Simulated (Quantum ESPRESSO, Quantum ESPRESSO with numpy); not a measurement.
# Band extrema and thermoelectric coefficients of PbS, part 5 of 5

How do electrons and holes move in PbS? Find the band edges, their curvature and the transport coefficients against doping.

Quantum ESPRESSO 7.5; DFT PBEsol, scalar-relativistic, plane waves, GBRV ultrasoft pseudopotentials.

So far, gap on the ground-state mesh (eV): step 2 (a first look on a coarse mesh) 0.269; step 3 (relaxing the structure) 0.194. The relaxed cell has a = 5.898 Å (conventional setting).

### 7. Curvature at the band edges

The curvature is taken from levels at small steps around each extremum, in 13 directions and at two step lengths.

Input file bands.in:

```
&control
  verbosity = 'high'
   calculation = 'bands'
   prefix = 'x'
   outdir = './tmp'
   pseudo_dir = './pseudo'
/
&system
  nbnd = 18
   ibrav = 0
   nat = 2
   ntyp = 2
   ecutwfc = 40.0
   ecutrho = 240.0
   occupations = 'smearing'
   smearing = 'gaussian'
   degauss = 0.002
/
&electrons
  diago_full_acc = .true.
  diago_thr_init = 1.0d-9
   conv_thr = 1.0d-12
   mixing_beta = 0.7
   electron_maxstep = 100
/
ATOMIC_SPECIES
 S      32.0600  S.upf
 Pb    207.2000  Pb.upf
CELL_PARAMETERS angstrom
     0.000000000    2.949017855    2.949017855
     2.949017855    0.000000000    2.949017855
     2.949017855    2.949017855    0.000000000
ATOMIC_POSITIONS crystal
 S      0.000000000   0.000000000   0.000000000
 Pb     0.500000000   0.500000000   0.500000000
K_POINTS crystal
 106
   0.000000000  0.000000000 -0.500000000 1
   0.000000000  0.018774031 -0.481225969 1
   0.018774031  0.000000000 -0.481225969 1
   0.018774031  0.018774031 -0.500000000 1
   0.013275244  0.013275244 -0.473449511 1
  -0.013275244  0.013275244 -0.500000000 1
   0.013275244  0.026550489 -0.486724756 1
  -0.013275244  0.000000000 -0.486724756 1
      [... 98 more points cut here ...]
```

Command:

```
OMP_NUM_THREADS=1 mpirun -n 4 pw.x -nk 4 -in bands.in > bands.out
```

Log:

```text
[banner, memory and clock lines left out]
Program PWSCF v.7.5

     Atomic positions and unit cell read from directory:
     ./tmp/x.save/

     Message from routine setup:
     using ibrav=0 with symmetry is DISCOURAGED, use correct ibrav instead

     G-vector sticks info

     bravais-lattice index     =            0
     lattice parameter (alat)  =       7.8812  a.u.
     unit-cell volume          =     346.1456 (a.u.)^3
     number of atoms/cell      =            2
     number of atomic types    =            2
     number of electrons       =        20.00
     number of Kohn-Sham states=           18
     kinetic-energy cutoff     =      40.0000  Ry
     charge density cutoff     =     240.0000  Ry
     Exchange-correlation= SLA  PW   PSX  PSC
                           (   1   4  10   8   0   0   0)

     celldm(1)=   7.881180  celldm(2)=   0.000000  celldm(3)=   0.000000
     celldm(4)=   0.000000  celldm(5)=   0.000000  celldm(6)=   0.000000

     crystal axes: (cart. coord. in units of alat)
               a(1) = (   0.000000   0.707107   0.707107 )
               a(2) = (   0.707107   0.000000   0.707107 )
               a(3) = (   0.707107   0.707107   0.000000 )

     reciprocal axes: (cart. coord. in units 2 pi/alat)
               b(1) = ( -0.707107  0.707107  0.707107 )
               b(2) = (  0.707107 -0.707107  0.707107 )
               b(3) = (  0.707107  0.707107 -0.707107 )

     PseudoPot. # 1 for S  read from file:
     ./pseudo/S.upf
     Pseudo is Ultrasoft + core correction, Zval =  6.0
     Using radial grid of  907 points,  6 beta functions with:
                l(1) =   0
                l(2) =   0
                l(3) =   1
                l(4) =   1
                l(5) =   2
                l(6) =   2
     Q(r) pseudized with  8 coefficients,  rinner =    1.300   1.300   1.300
                                                       1.300   1.300

     PseudoPot. # 2 for Pb read from file:
     ./pseudo/Pb.upf
     Pseudo is Ultrasoft + core correction, Zval = 14.0
     Using radial grid of  899 points,  6 beta functions with:
                l(1) =   0
                l(2) =   0
                l(3) =   1
                l(4) =   1
                l(5) =   2
                l(6) =   2
     Q(r) pseudized with  6 coefficients,  rinner =    1.000   1.000   1.000
                                                       1.000   1.000

     atomic species   valence    mass     pseudopotential
     S                 6.00    32.06000     S ( 1.00)
     Pb               14.00   207.20000     Pb( 1.00)

     48 Sym. Ops., with inversion, found

   Cartesian axes

     site n.     atom                  positions (alat units)
         1        S      tau(   1) = (   0.0000000   0.0000000   0.0000000  )
         2        Pb     tau(   2) = (   0.7071068   0.7071068   0.7071068  )

   Crystallographic axes

     site n.     atom                  positions (cryst. coord.)
         1        S      tau(   1) = (  0.0000000  0.0000000  0.0000000  )
         2        Pb     tau(   2) = (  0.5000000  0.5000000  0.5000000  )

     number of k points=   106  Gaussian smearing, width (Ry)=  0.0020
                       cart. coord. in units 2pi/alat
        k(    1) = (  -0.3535534  -0.3535534   0.3535534), wk =   0.0188679
        k(    2) = (  -0.3270029  -0.3535534   0.3535534), wk =   0.0188679
        k(    3) = (  -0.3535534  -0.3270029   0.3535534), wk =   0.0188679
        k(    4) = (  -0.3535534  -0.3535534   0.3801039), wk =   0.0188679
        k(    5) = (  -0.3347794  -0.3347794   0.3535534), wk =   0.0188679
        k(    6) = (  -0.3347794  -0.3723274   0.3535534), wk =   0.0188679
        [...]

                       cryst. coord.
        k(    1) = (  -0.0000000  -0.0000000  -0.5000000), wk =   0.0188679
        k(    2) = (  -0.0000000   0.0187740  -0.4812260), wk =   0.0188679
        k(    3) = (   0.0187740  -0.0000000  -0.4812260), wk =   0.0188679
        k(    4) = (   0.0187740   0.0187740  -0.5000000), wk =   0.0188679
        k(    5) = (   0.0132752   0.0132752  -0.4734495), wk =   0.0188679
        k(    6) = (  -0.0132752   0.0132752  -0.5000000), wk =   0.0188679
        [...]

     Dense  grid:    21883 G-vectors     FFT dimensions: (  40,  40,  40)

     Smooth grid:    11791 G-vectors     FFT dimensions: (  32,  32,  32)

     Dynamical RAM for                 wfc:       0.41 MB

     Dynamical RAM for     wfc (w. buffer):       0.41 MB

     Dynamical RAM for           str. fact:       0.67 MB

     Dynamical RAM for           local pot:       0.00 MB

     Dynamical RAM for          nlocal pot:       0.81 MB

     Dynamical RAM for                qrad:       2.49 MB

     Dynamical RAM for          rho,v,vnew:       2.47 MB

     Dynamical RAM for           G-vectors:       1.34 MB

     Dynamical RAM for          h,s,v(r/c):       0.06 MB

     Dynamical RAM for          <psi|beta>:       0.01 MB

     Dynamical RAM for                 psi:       0.81 MB

     Dynamical RAM for                hpsi:       0.81 MB

     Dynamical RAM for                spsi:       0.81 MB

     Dynamical RAM for      wfcinit/wfcrot:       0.82 MB

     Dynamical RAM for           addusdens:      15.86 MB

     Check: negative core charge=   -0.000005

     The potential is recalculated from file :
     ./tmp/x.save/charge-density

     negative rho (up, down):  1.604E-02 0.000E+00
     Starting wfcs are   13 randomized atomic wfcs +    5 random wfcs

     Band Structure Calculation
     Davidson diagonalization with overlap

     Computing kpt #:     1  of    27 on this pool

     Computing kpt #:     2  of    27 on this pool

     Computing kpt #:     3  of    27 on this pool

     Computing kpt #:     4  of    27 on this pool

     Computing kpt #:     5  of    27 on this pool

     Computing kpt #:     6  of    27 on this pool

     Computing kpt #:     7  of    27 on this pool

     Computing kpt #:     8  of    27 on this pool

     Computing kpt #:     9  of    27 on this pool

     Computing kpt #:    10  of    27 on this pool

     Computing kpt #:    11  of    27 on this pool

     Computing kpt #:    12  of    27 on this pool

     Computing kpt #:    13  of    27 on this pool

     Computing kpt #:    14  of    27 on this pool

     Computing kpt #:    15  of    27 on this pool

     Computing kpt #:    16  of    27 on this pool

[...]
Computing kpt #:    20  of    27 on this pool

     Computing kpt #:    21  of    27 on this pool

     Computing kpt #:    22  of    27 on this pool

     Computing kpt #:    23  of    27 on this pool

     Computing kpt #:    24  of    27 on this pool

     Computing kpt #:    25  of    27 on this pool

     Computing kpt #:    26  of    27 on this pool

     Computing kpt #:    27  of    27 on this pool

     ethr =  1.00E-09,  avg # of iterations = 67.6

     End of band structure calculation

          k =-0.3536-0.3536 0.3536 (  1476 PWs)   bands (ev):

    -8.0447  -8.0447  -8.0197  -7.9697  -7.9697  -3.6777  -0.2317   6.9252
     6.9252   8.7844   8.9781  10.6194  10.6194  16.8716  17.2887  18.7349
    18.7349  19.2170

          k =-0.3270-0.3536 0.3536 (  1476 PWs)   bands (ev):

    -8.0449  -8.0445  -8.0196  -7.9699  -7.9698  -3.6788  -0.2235   6.8887
     6.9232   8.7313   9.0235  10.6259  10.6755  16.8712  17.2573  18.6911
    18.7605  19.2135

          k =-0.3536-0.3270 0.3536 (  1476 PWs)   bands (ev):

    -8.0449  -8.0445  -8.0196  -7.9699  -7.9698  -3.6788  -0.2235   6.8887
     6.9232   8.7313   9.0235  10.6259  10.6755  16.8712  17.2573  18.6911
    18.7605  19.2135

          k =-0.3536-0.3536 0.3801 (  1476 PWs)   bands (ev):

    -8.0449  -8.0445  -8.0196  -7.9699  -7.9698  -3.6788  -0.2235   6.8887
     6.9232   8.7313   9.0235  10.6259  10.6755  16.8712  17.2573  18.6911
    18.7605  19.2135

     [... levels at further points cut ...]
          k =-0.3229-0.3842 0.3229 (  1478 PWs)   bands (ev):

    -8.0466  -8.0434  -8.0191  -7.9714  -7.9695  -3.6704  -0.2086   6.7902
     6.8715   8.5850   9.1376  10.7013  10.8237  16.8698  17.1842  18.7310
    18.7533  19.1439

     XML data file, pseudopotentials, collected wavefunctions
```

Wall time 9.6 s (4 MPI ranks of AMD EPYC 9R14 (Zen 4), shared host); peak memory 0.09 GiB.

Numbers from this step:

| Property | Result |
| --- | --- |
| gap | 0.1937 eV |
| least direct gap at the extrema | 0.1937 eV |

Principal masses from central differences at 0.008 and 0.03 1/Å; none where several bands meet, where no mass tensor could be fitted or where the gap at the point is too small for a parabola; 0.04 and 0.08 1/Å away from Γ, extrapolated to zero step, since the plane-wave count jumps with k. Band extrema:

```csv
band,point,k1,k2,k3,valleys in the zone,degeneracy,E - E_VBM (eV),direct gap there (eV),m1 (m_e),m2 (m_e),m3 (m_e),DOS mass of one valley (m_e),conductivity mass (m_e),non-parabolicity (1/eV)
conduction,L,0,0,-0.5,4,1,0.1937,0.1937,0.0841,0.149,0.149,0.123,0.119,1.6
valence,L,0,0,-0.5,4,1,0,0.1937,0.0925,0.108,0.108,0.103,0.102,1.6
```

Cartesian directions of the cell. Directional masses, by row:

```csv
band,point,branch from the edge,offset from the edge (eV),m along 100 (m_e),m along 010 (m_e),m along 001 (m_e),m along 110 (m_e),m along 101 (m_e),m along 011 (m_e),m along 111 (m_e)
conduction,L,1,0,0.123,0.123,0.123,0.0983,0.147,0.147,0.135
valence,L,1,0,0.106,0.106,0.106,0.097,0.107,0.107,0.105
```

The band alignment (eV, zero at the valence-band maximum):

```csv
,energy (eV)
conduction L,0.19
valence L,0.00
```

The refined gap is 0.194 eV, within a few meV of the value on the ground-state mesh. Spin–orbit coupling is left out, and with these heavy atoms it can move the edges and change the masses.

### 8. Boltzmann transport at constant relaxation time

Boltzmann transport with one relaxation time: doping only moves the chemical potential, and τ drops out of the Seebeck and Hall coefficients.

This step: DFT PBEsol, scalar-relativistic, plane waves, GBRV ultrasoft pseudopotentials (Quantum ESPRESSO with numpy post-processing).

This step gave:

```yaml
hole_density_of_states_mass_at_300_k: 0.299 m_e, all valleys
electron_density_of_states_mass_at_300_k: 0.35 m_e, all valleys; rough where light
gap_used: 0.1937 eV
```

Rigid bands, constant relaxation time; rows that the mesh does not resolve are left out; x, y and z agree. Transport, by row, the first 40 of 43 rows:

```csv
T (K),"doping (cm^-3, + holes)",mu - E_VBM (eV),S x (uV/K),sigma/tau x (1/(Ω m s)),kappa_e/tau x (W/(m K s)),S² sigma/tau x (W/(m K² s)),"R_H, B along z (cm³/C)",Lorenz number (1e-8 V²/K²),conductivity mass (m_e),minority/majority carriers,mean S with tau ~ 1/DOS (uV/K)
300,-1.00e21,0.7379,-25.1,8.83e19,6.46e14,5.57e10,-0.00448,2.44,0.319,1.60e-15,-4.3
300,-3.00e20,0.5063,-39.9,3.28e19,2.38e14,5.22e10,-0.0178,2.42,0.257,4.30e-11,-10.2
300,-1.00e20,0.3715,-62.5,1.33e19,9.39e13,5.20e10,-0.0577,2.35,0.212,2.40e-8,-20.2
300,-3.00e19,0.2787,-107.7,4.78e18,3.10e13,5.54e10,-0.203,2.16,0.177,2.80e-6,-59.9
300,-3.00e18,0.1843,-265.4,5.48e17,3.36e12,3.86e10,-2.05,2.05,0.154,0.0011,-203.3
300,-1.00e18,0.153,-343.3,1.89e17,1.88e12,2.23e10,-5.88,3.32,0.151,0.011,-277.8
300,1.00e18,0.0341,326.3,2.20e17,1.93e12,2.34e10,6.02,2.92,0.129,0.011,270.1
300,3.00e18,0.0021,246,6.39e17,3.84e12,3.86e10,2.07,2.01,0.133,0.001,189
300,1.00e20,-0.2002,56.2,1.44e19,1.03e14,4.54e10,0.0576,2.4,0.196,1.30e-8,10.6
300,3.00e20,-0.332,41.9,3.32e19,2.49e14,5.84e10,0.0168,2.5,0.254,2.60e-11,-1.6
300,1.00e21,-0.5069,47.3,8.91e19,6.95e14,1.99e11,0.00384,2.6,0.316,8.80e-15,-10.7
600,-1.00e21,0.7287,-50.4,8.75e19,1.27e15,2.22e11,-0.00445,2.43,0.322,1.10e-8,-10.8
600,-3.00e20,0.4929,-78.7,3.22e19,4.56e14,1.99e11,-0.0178,2.36,0.263,3.40e-6,-24
600,-1.00e20,0.3512,-120.7,1.27e19,1.72e14,1.84e11,-0.0577,2.26,0.223,1.60e-4,-53.6
600,-3.00e19,0.2458,-186.8,4.33e18,6.30e13,1.51e11,-0.197,2.43,0.196,0.004,-114.5
600,-1.00e19,0.176,-230.5,1.66e18,4.85e13,8.80e10,-0.496,4.89,-,0.044,-153.2
600,-3.00e18,0.1241,-148.1,8.69e17,6.87e13,1.91e10,-0.487,13.2,-,0.29,-80
600,-1.00e18,0.1024,-46.8,7.67e17,7.58e13,1.68e9,-0.0859,16.5,-,0.65,-1.7
600,-1.00e17,0.092,10.4,7.60e17,7.64e13,82100000,0.171,16.7,-,0.96,39
600,1.00e17,0.0896,23.2,7.62e17,7.62e13,4.11e8,0.228,16.7,-,0.96,47.9
600,1.00e18,0.0791,78.3,7.88e17,7.41e13,4.83e9,0.461,15.7,-,0.65,84.4
600,3.00e18,0.0573,167.1,9.31e17,6.52e13,2.60e10,0.735,11.7,-,0.29,137.8
600,1.00e19,0.0042,222.7,1.86e18,4.79e13,9.21e10,0.536,4.3,-,0.042,153.3
600,3.00e19,-0.0683,174.1,4.82e18,7.14e13,1.46e11,0.202,2.47,0.176,0.0036,96.6
600,1.00e20,-0.1771,116.1,1.35e19,2.02e14,1.82e11,0.0579,2.5,0.209,1.30e-4,35.4
600,3.00e20,-0.311,90.7,3.24e19,5.36e14,2.67e11,0.0168,2.75,0.261,3.40e-6,3.2
600,1.00e21,-0.4859,84.4,8.82e19,1.35e15,6.29e11,0.00385,2.56,0.319,3.40e-8,-5.4
900,-1.00e21,0.7132,-75.7,8.62e19,1.88e15,4.94e11,-0.0044,2.42,0.327,3.30e-6,-17.9
900,-3.00e20,0.4704,-115.7,3.12e19,6.60e14,4.17e11,-0.0176,2.35,0.271,2.50e-4,-42.3
900,-1.00e20,0.3178,-166.8,1.20e19,2.80e14,3.33e11,-0.0557,2.6,0.236,0.0053,-82.8
900,-3.00e19,0.1993,-193.3,4.51e18,2.33e14,1.69e11,-0.14,5.75,-,0.074,-107.5
900,-1.00e19,0.1334,-110.6,2.84e18,3.05e14,3.48e10,-0.11,11.9,-,0.36,-51.8
900,-3.00e18,0.1037,-29,2.60e18,3.28e14,2.19e9,-0.0186,14,-,0.73,-2
900,-1.00e18,0.0949,-1.7,2.58e18,3.30e14,7780000,0.0148,14.2,-,0.9,13.7
900,-1.00e17,0.0909,10.7,2.58e18,3.30e14,2.94e8,0.0299,14.2,-,0.99,20.7
900,1.00e17,0.09,13.4,2.58e18,3.30e14,4.66e8,0.0333,14.2,-,0.99,22.3
900,1.00e18,0.086,25.8,2.59e18,3.29e14,1.72e9,0.0482,14.1,-,0.9,29.1
900,3.00e18,0.0771,52.5,2.62e18,3.27e14,7.24e9,0.0798,13.8,-,0.73,43.7
900,1.00e19,0.0474,129.3,2.94e18,3.03e14,4.91e10,0.155,11.5,-,0.35,82.7
900,3.00e19,-0.0188,200.6,4.76e18,2.46e14,1.92e11,0.152,5.73,-,0.074,107.4
```

Mean of the diagonal. The Seebeck coefficient by p-type doping:

```csv
p-type doping (cm^-3),300 K (μV/K),600 K (μV/K),900 K (μV/K)
1.0e17,-,23.2,13.4
1.0e18,326,78.3,25.8
3.0e18,246,167,52.5
1.0e19,-,223,129
3.0e19,-,174,201
1.0e20,56.2,116,177
3.0e20,41.9,90.7,142
1.0e21,47.3,84.4,115
```

The density of states has structure finer than the step of the table below, so its rows give means over 0.1 eV, whole bins alone (the curve runs from -1.5 to 1.68 eV). Peaks (eV: height): -1.08: 3.14.

Table of density of states by energy, zero at the valence-band maximum; means over each step:

```csv
energy (eV),density of states (states/eV/cell)
-1.4,0.999
-1.3,1.16
-1.2,1.45
-1.1,2.25
-1.0,1.42
-0.9,1.03
-0.8,0.850
-0.7,0.721
-0.6,0.629
-0.5,0.333
-0.4,0.164
-0.3,0.0918
-0.2,0.0495
-0.1,0.0220
0.0,0.00445
0.1,0
0.2,0.00655
0.3,0.0312
0.4,0.0615
0.5,0.1000
0.6,0.142
0.7,0.191
0.8,0.253
0.9,0.329
1.0,0.414
1.1,0.553
1.2,0.692
1.3,0.761
1.4,0.836
1.5,0.9
1.6,0.963
```

The hot, lightly doped rows show conduction by both carriers. Its onset is set by the gap, which a semilocal level does not get right.

Settings: bands on 18×18×18 points, 1247 star functions (5 a point), sums on 108×108×108; no shift of the gap.

The thermal density-of-states mass of electrons, 0.35 mₑ, differs from 0.31 mₑ from the curvature and the valley count: higher valleys or non-parabolic bands add states within kT.

### 9. Summary of results

| Quantity | Value |
| --- | --- |
| gap | 0.194 eV, direct |
| valence-band maximum | L |
| conduction-band minimum | L |
| electron masses (mₑ) | 0.0841, 0.149, 0.149 |
| electron valleys | 4 |
| hole masses (mₑ) | 0.0925, 0.108, 0.108 |
| hole valleys | 4 |

PbS has a direct gap of 0.19 eV at this level, from L to L, with conductivity masses of 0.12 mₑ (from the curvature) for electrons and 0.10 mₑ for holes. The conduction valley is anisotropic: its heaviest mass is 1.8 times its lightest. It turns non-parabolic quickly (1.6 per eV), so the mass rises with filling. At 1e20 cm⁻³ and 300 K the power factor over τ is about equal for electrons and holes. At low doping and high temperature, carriers excited across this gap cut the Seebeck coefficient and raise the Lorenz number. Semilocal functionals usually give gaps that are too small, and light masses that are too light along with them. Spin–orbit coupling is left out, which can shift and split bands of the heavier elements.

[Launcher and loader lines and one remark on files are left out of these logs.]

[Logs are printed without paths, hosts, clocks, repeated set-up lines and the standing remarks that a program may print on its own settings, such as how far it seeks lower states.]

[Hosts, paths, dates, database ids (printed as entryN), source tags and the programs' standing remarks are cut or masked in the printed files.]
